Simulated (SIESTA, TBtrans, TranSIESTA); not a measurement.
# Transport through 11 atomic layers of InAs(001), As-terminated, between W(100) leads (relaxed at zero bias, lead layers held), part 2 of 3

Aim: how much does the transmission of 11 atomic layers of InAs(001), As-terminated, between W(100) leads (relaxed at zero bias, lead layers held) hang on the level of theory, and what does each level cost? The current runs along the third cell vector; the first and last atoms are layers of the leads.

SIESTA 5.4.2, TranSIESTA 5.4.2 and TBtrans 5.4.2; PBE, numerical atomic orbitals (DZP), PseudoDojo norm-conserving files converted to PSML; other levels are named step by step (the session's first sound run).

So far. Step 4 (The junction at zero bias): The cycle met its tolerances with 300 electrons missing, so this case is not a sound solution and its transmission is not used. The charge balance is the check that shows it. Step 5 (The junction at zero bias, case periodic cell): Counted from each run's Fermi level, the end layer's on-site energies lie 0.046 eV from those of the bulk electrode, a small step on average.

## (6) T(E) at 0 V

This step: PBE, numerical atomic orbitals (DZP), PseudoDojo norm-conserving files converted to PSML; Hamiltonian of the periodic cell between leads' self-energies (TBtrans 5.4.2).

With the Hamiltonian fixed, the transmission follows on an energy grid along the real axis; no further self-consistency is needed.

TBT.fdf reads:

```
TS.Voltage 0 eV
TBT.HS DEV.TSHS
%block TBT.k
  12 0 0 0.0
  0 12 0 0.0
  0 0 1 0.0
%endblock TBT.k
%block TBT.Contour.line
  from -0.62 eV to 0.62 eV
  delta 0.04 eV
  method mid-rule
%endblock TBT.Contour.line
TBT.T.Bulk true
TBT.DOS.Gf true
TBT.T.Eig 0
TBT.Elecs.Eta 0.0001 eV
%include DEV.fdf
```

On the command line:

```sh
$ OMP_NUM_THREADS=1 mpirun -n 4 tbtrans TBT.fdf > periodic.tbt0.out
```

It took 3.4 min on 4 MPI ranks of Arm Neoverse V2, shared host; peak memory 0.27 GiB.

Numbers from this step:

```yaml
transmission_at_the_fermi_level: 0.08685
open_channels_of_the_lead: 2.568
conductance: 0.08738 G₀
conductance_per_area: 3.35e13 S/m²
```

One spin. Transmission against energy, zero at the Fermi level:

energy (eV), transmission and a bar:
```
   -0.600      0.007 
   -0.560      0.027 ######
   -0.520      0.028 ######
   -0.480      0.039 ##########
   -0.440      0.040 ##########
   -0.400      0.030 #######
   -0.360      0.048 ############
   -0.320      0.053 ##############
   -0.280      0.054 ##############
   -0.240      0.047 ############
   -0.200      0.051 #############
   -0.160      0.069 ###################
   -0.120      0.090 #########################
   -0.080      0.082 #######################
   -0.040      0.107 ##############################
    0.000      0.087 ########################
    0.040      0.094 ##########################
    0.080      0.039 ##########
    0.120      0.042 ###########
    0.160      0.054 ##############
    0.200      0.035 ########
    0.240      0.042 ###########
    0.280      0.023 #####
    0.320      0.017 ###
    0.360      0.025 ######
    0.400      0.027 ######
    0.440      0.045 ############
    0.480      0.040 ##########
    0.520      0.044 ###########
    0.560      0.056 ###############
    0.600      0.043 ###########
```

At the mean Fermi level; k in fractions of b1, b2. Transmission by k, the first 40 of 74 rows:

```
      k1       k2    weight         t
 -0.4167        0   0.01389    0.1657
 -0.3333        0   0.01389   0.06779
   -0.25        0   0.01389    0.3785
 -0.1667        0   0.01389   0.09503
-0.08333        0   0.01389   0.01087
       0        0  0.006944   1.03e-4
     0.5        0  0.006944   6.57e-8
 -0.4167  0.08333   0.01389   0.04973
 -0.3333  0.08333   0.01389   0.01933
   -0.25  0.08333   0.01389    0.3313
 -0.1667  0.08333   0.01389    0.4471
-0.08333  0.08333   0.01389    0.1268
       0  0.08333   0.01389   0.01205
 0.08333  0.08333   0.01389    0.1268
  0.1667  0.08333   0.01389    0.4471
    0.25  0.08333   0.01389    0.3313
  0.3333  0.08333   0.01389   0.01933
  0.4167  0.08333   0.01389   0.04973
     0.5  0.08333   0.01389   9.20e-9
 -0.4167   0.1667   0.01389   7.84e-4
 -0.3333   0.1667   0.01389   3.32e-6
   -0.25   0.1667   0.01389   3.83e-5
 -0.1667   0.1667   0.01389    0.2846
-0.08333   0.1667   0.01389    0.5603
       0   0.1667   0.01389    0.1059
 0.08333   0.1667   0.01389    0.5603
  0.1667   0.1667   0.01389    0.2846
    0.25   0.1667   0.01389   3.83e-5
  0.3333   0.1667   0.01389   3.32e-6
  0.4167   0.1667   0.01389   7.84e-4
     0.5   0.1667   0.01389  1.72e-11
 -0.4167     0.25   0.01389   1.15e-4
 -0.3333     0.25   0.01389   2.01e-5
   -0.25     0.25   0.01389   3.31e-6
 -0.1667     0.25   0.01389   4.38e-5
-0.08333     0.25   0.01389    0.4445
       0     0.25   0.01389    0.4342
 0.08333     0.25   0.01389    0.4445
  0.1667     0.25   0.01389   4.38e-5
    0.25     0.25   0.01389   3.31e-6
```

Mulliken DOS an atom, one spin over height of the atomic layer and energy from the Fermi level.

Ten even steps from '0' (0.02 states/eV) to '9' (1.78 states/eV), each cell a mean:
```
1211000000010212
1200000000000212
2310000000001312
1210000000000212
1211000000011312
1210000000001211
3421000000047967
1210000000011312
1210000000001201
3521000000011201
1201000000010201
1201000000010201
2642000000010201
1201100000010201
0200000000000201
1200000000000201
1412100000010311
1301000000010411
1400000000000411
2600000000000511
2600000000000511
2400000000000411
```
Columns: height of the atomic layer (Å) from 7.16 to 30.6 (not evenly spaced); rows upwards: energy from the Fermi level (eV) from -0.6 to 0.6.

One spin. Table of open channels of the lead by energy, zero at the Fermi level:

energy (eV), open channels of the lead and a bar from the least value:
```
   -0.600       2.43 ####
   -0.560       2.46 ####
   -0.480       2.32 ##
   -0.440       2.35 ##
   -0.360       2.24 
   -0.320       2.24 
   -0.240       2.29 #
   -0.200       2.32 ##
   -0.160       2.37 ###
   -0.080       2.37 ###
   -0.040       2.33 ##
    0.000       2.57 #######
    0.040       2.60 #######
    0.080       2.60 #######
    0.160       2.85 ############
    0.200       2.87 #############
    0.240       2.93 ##############
    0.320       3.21 ###################
    0.360       3.23 ####################
    0.440       3.60 ###########################
    0.480       3.62 ############################
    0.560       3.61 ############################
    0.600       3.73 ##############################
```

One spin; device region. Table of density of states, device by energy, zero at the Fermi level; read off at these points:

```
energy (eV)  density of states, device (states/eV)
     -0.600                                   6.09
     -0.560                                   6.90
     -0.520                                   7.76
     -0.480                                   7.47
     -0.440                                   7.53
     -0.400                                   4.09
     -0.360                                   6.15
     -0.320                                   7.21
     -0.280                                   4.81
     -0.240                                   4.02
     -0.200                                   3.75
     -0.160                                   4.30
     -0.120                                   5.97
     -0.080                                   8.55
     -0.040                                   4.59
      0.000                                   4.52
      0.040                                   4.77
      0.080                                   7.43
      0.120                                   4.53
      0.160                                   3.92
      0.200                                   3.77
      0.240                                   20.6
      0.280                                   4.07
      0.320                                   4.74
      0.360                                   6.03
      0.400                                   4.27
      0.440                                   5.04
      0.480                                   6.21
      0.520                                   4.07
      0.560                                   5.10
      0.600                                   5.37
```

The conductance is 0.0874 G0. By hand: With G0 = 2e²/h = 77.48 µS, G = 0.0874 × 77.48 µS = 6.77 µS, a resistance of 148 kΩ a cell. Per area that is a resistance of 0.0299 Ω µm².

## (7) The junction at zero bias, case basis SZP, periodic cell

This step: PBE, numerical atomic orbitals (SZP), PseudoDojo norm-conserving files converted to PSML; periodic run of the junction (SIESTA 5.4.2).

Changed here: basis SZP, periodic cell. A smaller basis is cheaper as a rule and a larger one more complete; the conductance shows what that is worth. The electrode was run again at this level first.

DEV.fdf reads:

```
SystemLabel DEV
NumberOfAtoms 37
NumberOfSpecies 3
%block ChemicalSpeciesLabel
  1 74 W
  2 33 As
  3 49 In
%endblock ChemicalSpeciesLabel
LatticeConstant 1.0 Ang
%block LatticeVectors
  4.497199 0.000000 0.000000
  0.000000 4.497199 0.000000
  0.000000 0.000000 37.803423
%endblock LatticeVectors
AtomicCoordinatesFormat Ang
%block AtomicCoordinatesAndAtomicSpecies
  0.000000 0.000000 0.795000 1
  2.248600 2.248600 0.795000 1
  2.248600 0.000000 2.385000 1
  0.000000 2.248600 2.385000 1
  0.000000 0.000000 3.975000 1
  2.248600 2.248600 3.975000 1
  2.248600 0.000000 5.565000 1
  0.000000 2.248600 5.565000 1
  0.000000 0.000000 7.121205 1
  2.248600 2.248600 7.201257 1
  2.248600 0.000000 8.709206 1
  0.000000 2.248600 8.666189 1
  0.000001 0.000000 10.086849 2
  2.248600 0.000000 11.980800 3
  2.248600 2.248600 13.552008 2
  0.000001 2.248599 15.101277 3
  0.000000 0.000000 16.608652 2
  2.248600 0.000000 18.106351 3
  2.248600 2.248600 19.604345 2
  0.000000 2.248600 21.110671 3
  0.000000 0.000000 22.657815 2
  2.248600 0.000000 24.224043 3
  2.248601 2.248600 26.113516 2
  2.248600 0.000001 27.496514 1
  0.000001 2.248600 27.538935 1
  0.000001 0.000001 29.006285 1
  2.248600 2.248600 29.086303 1
  2.248600 0.000001 30.645460 1
  0.000001 2.248600 30.646117 1
  0.000000 0.000000 32.238423 1
  2.248600 2.248600 32.238423 1
  2.248600 0.000000 33.828423 1
  0.000000 2.248600 33.828423 1
  0.000000 0.000000 35.418423 1
  2.248600 2.248600 35.418423 1
  2.248600 0.000000 37.008423 1
  0.000000 2.248600 37.008423 1
%endblock AtomicCoordinatesAndAtomicSpecies
XC.Functional GGA
XC.Authors PBE
PAO.BasisSize SZP
PAO.EnergyShift 0.01 Ry
PAO.SplitNorm 0.15
Mesh.Cutoff 300 Ry
ElectronicTemperature 300 K
Spin non-polarized
MaxSCFIterations 200
SCF.MustConverge true
SCF.DM.Tolerance 0.0001
SCF.H.Tolerance 0.001 eV
SCF.Mixer.Method Pulay
SCF.Mixer.Weight 0.05
SCF.Mixer.History 10
WriteMullikenPop 1
%block kgrid.MonkhorstPack
  6 0 0 0.0
  0 6 0 0.0
  0 0 2 0.0
%endblock kgrid.MonkhorstPack
%block TS.Elecs
  Left
  Right
%endblock TS.Elecs
%block TS.Elec.Left
  HS ELEC.TSHS
  DM-init bulk
  chemical-potential Left
  semi-inf-direction -A3
  electrode-position 1
  bulk true
  Eta 0.0001 eV
  Out-of-core true
  tbt.Out-of-core false
%endblock TS.Elec.Left
%block TS.Elec.Right
  HS ELEC.TSHS
  DM-init bulk
  chemical-potential Right
  semi-inf-direction +A3
  electrode-position end -1
  bulk true
  Eta 0.0001 eV
  Out-of-core true
  tbt.Out-of-core false
%endblock TS.Elec.Right
%block TS.ChemPots
  Left
  Right
%endblock TS.ChemPots
%block TS.ChemPot.Left
  mu V/2
  contour.eq
    begin
      C-Left
      T-Left
    end
%endblock TS.ChemPot.Left
%block TS.Contour.C-Left
  part circle
  from -100.0 eV + V/2 to -10 kT + V/2
  points 40
  method g-legendre
%endblock TS.Contour.C-Left
%block TS.Contour.T-Left
  part tail
  from prev to inf
  points 10
  method g-fermi
%endblock TS.Contour.T-Left
%block TS.ChemPot.Right
  mu -V/2
  contour.eq
    begin
      C-Right
      T-Right
    end
%endblock TS.ChemPot.Right
%block TS.Contour.C-Right
  part circle
  from -100.0 eV - V/2 to -10 kT - V/2
  points 40
  method g-legendre
%endblock TS.Contour.C-Right
%block TS.Contour.T-Right
  part tail
  from prev to inf
  points 10
  method g-fermi
%endblock TS.Contour.T-Right
TS.Elecs.Neglect.Principal true
TS.Contours.Eq.Pole 2.5 eV
%block TS.Contours.nEq
  neq
%endblock TS.Contours.nEq
%block TS.Contour.nEq.neq
  part line
  from -|V|/2 - 5 kT to |V|/2 + 5 kT
  delta 0.02 eV
  method mid-rule
%endblock TS.Contour.nEq.neq
Diag.ParallelOverK true
SaveElectrostaticPotential true
DM.UseSaveDM true
SolutionMethod diagon
TS.HS.Save true
```

On the command line:

```sh
$ OMP_NUM_THREADS=1 mpirun -n 4 siesta DEV.fdf > szp.scf0.out
```

Wall time 2.9 min (4 MPI ranks); peak memory 1.4 GiB.

Counted from each run's Fermi level, the end layer's on-site energies lie 0.043 eV from those of the bulk electrode, a small step on average.

## (8) Transmission at zero bias

This step: PBE, numerical atomic orbitals (SZP), PseudoDojo norm-conserving files converted to PSML; Hamiltonian of the periodic cell between leads' self-energies (TBtrans 5.4.2).

TBT.fdf is that of step 6.

On the command line:

```sh
$ OMP_NUM_THREADS=1 mpirun -n 4 tbtrans TBT.fdf > szp.tbt0.out
```

Run time: 67 s. Hardware: 4 MPI ranks; peak memory 0.23 GiB.

One spin. Table of transmission by energy, zero at the Fermi level:

```
energy (eV)  transmission
     -0.600       0.00930
     -0.560        0.0243
     -0.480        0.0620
     -0.440        0.0322
     -0.360        0.0504
     -0.320        0.0485
     -0.240        0.0482
     -0.200        0.0546
     -0.160        0.0645
     -0.080        0.0856
     -0.040         0.106
      0.000         0.106
      0.040         0.102
      0.080        0.0348
      0.160        0.0183
      0.200        0.0146
      0.240        0.0142
      0.320        0.0137
      0.360        0.0166
      0.440        0.0181
      0.480        0.0210
      0.560        0.0375
      0.600        0.0536
```

The conductance is 0.0947 G0, 8.4 % over that of the case periodic cell. That is a thermal mean; T at the Fermi level itself gives 0.106 G0, and T(E) is not smooth near it. Per area that is a resistance of 0.0276 Ω µm².

## (9) The junction at zero bias, case functional LDA, periodic cell

This step: LDA, numerical atomic orbitals (DZP), PseudoDojo norm-conserving files converted to PSML; periodic run of the junction (SIESTA 5.4.2).

Changed here: functional LDA, periodic cell. The functional moves the levels of the channel against the Fermi level. The electrode was run again at this level first.

DEV.fdf, as its differences from that of step 7:

```diff
@@ -54,5 +54,5 @@
 %endblock AtomicCoordinatesAndAtomicSpecies
-XC.Functional GGA
-XC.Authors PBE
-PAO.BasisSize SZP
+XC.Functional LDA
+XC.Authors PW92
+PAO.BasisSize DZP
 PAO.EnergyShift 0.01 Ry
```

On the command line:

```sh
$ OMP_NUM_THREADS=1 mpirun -n 4 siesta DEV.fdf > lda.scf0.out
```

The job ended after 7.3 min (4 MPI ranks; peak memory 1.8 GiB).

Counted from each run's Fermi level, the end layer's on-site energies lie 0.044 eV from those of the bulk electrode, a small step on average. The largest force on an atom between the electrode layers is 0.53 eV/Å.

## (10) T(E) at 0 V (run 2)

This step: LDA, numerical atomic orbitals (DZP), PseudoDojo norm-conserving files converted to PSML; Hamiltonian of the periodic cell between leads' self-energies (TBtrans 5.4.2).

TBT.fdf is that of step 8.

On the command line:

```sh
$ OMP_NUM_THREADS=1 mpirun -n 4 tbtrans TBT.fdf > lda.tbt0.out
```

The job ended after 3.3 min (4 MPI ranks; peak memory 0.27 GiB).

One spin. Transmission against energy, zero at the Fermi level:

```
energy (eV)  transmission
     -0.600        0.0136
     -0.560        0.0260
     -0.520        0.0198
     -0.480        0.0658
     -0.440        0.0528
     -0.400        0.0411
     -0.360        0.0548
     -0.320        0.0574
     -0.280        0.0518
     -0.240        0.0477
     -0.200        0.0498
     -0.160        0.0796
     -0.120        0.0898
     -0.080        0.0838
     -0.040         0.111
      0.000        0.0858
      0.040        0.0690
      0.080        0.0763
      0.120        0.0461
      0.160        0.0498
      0.200        0.0380
      0.240        0.0336
      0.280        0.0277
      0.320        0.0274
      0.360        0.0329
      0.400        0.0319
      0.440        0.0534
      0.480        0.0584
      0.520        0.0590
      0.560        0.0708
      0.600        0.0744
```

The conductance is 0.0856 G0, 2.1 % under that of the case periodic cell. Per area that is a resistance of 0.0305 Ω µm².

## (11) The junction at zero bias

This step: PBE, numerical atomic orbitals (DZP), PseudoDojo norm-conserving files converted to PSML; periodic run of the junction (SIESTA 5.4.2).

 The transverse mesh named in this case acts in the transmission step alone.

DEV.fdf, as its differences from that of step 9:

```diff
@@ -54,4 +54,4 @@
 %endblock AtomicCoordinatesAndAtomicSpecies
-XC.Functional LDA
-XC.Authors PW92
+XC.Functional GGA
+XC.Authors PBE
 PAO.BasisSize DZP
```

On the command line:

```sh
$ OMP_NUM_THREADS=1 mpirun -n 4 siesta DEV.fdf > dense.scf0.out
```

Wall time 7.5 min (4 MPI ranks); peak memory 1.8 GiB.

Counted from each run's Fermi level, the end layer's on-site energies lie 0.046 eV from those of the bulk electrode, a small step on average.

## (12) Transmission at zero bias

This step: PBE, numerical atomic orbitals (DZP), PseudoDojo norm-conserving files converted to PSML; Hamiltonian of the periodic cell between leads' self-energies (TBtrans 5.4.2).

TBT.fdf, as its differences from that of step 10:

```diff
@@ -3,4 +3,4 @@
 %block TBT.k
-  12 0 0 0.0
-  0 12 0 0.0
+  24 0 0 0.0
+  0 24 0 0.0
   0 0 1 0.0
```

On the command line:

```sh
$ OMP_NUM_THREADS=1 mpirun -n 4 tbtrans TBT.fdf > dense.tbt0.out
```

Elapsed: 13 min, on 4 MPI ranks; peak memory 0.28 GiB.

(Continued in part 3 of 3.)

[Logs are printed without paths, hosts, clocks, repeated set-up lines and the standing remarks that a program may print on its own settings, such as how far it seeks lower states.]

[Hosts, paths, dates, database ids (printed as entryN), source tags and the programs' standing remarks are cut or masked in the printed files.]
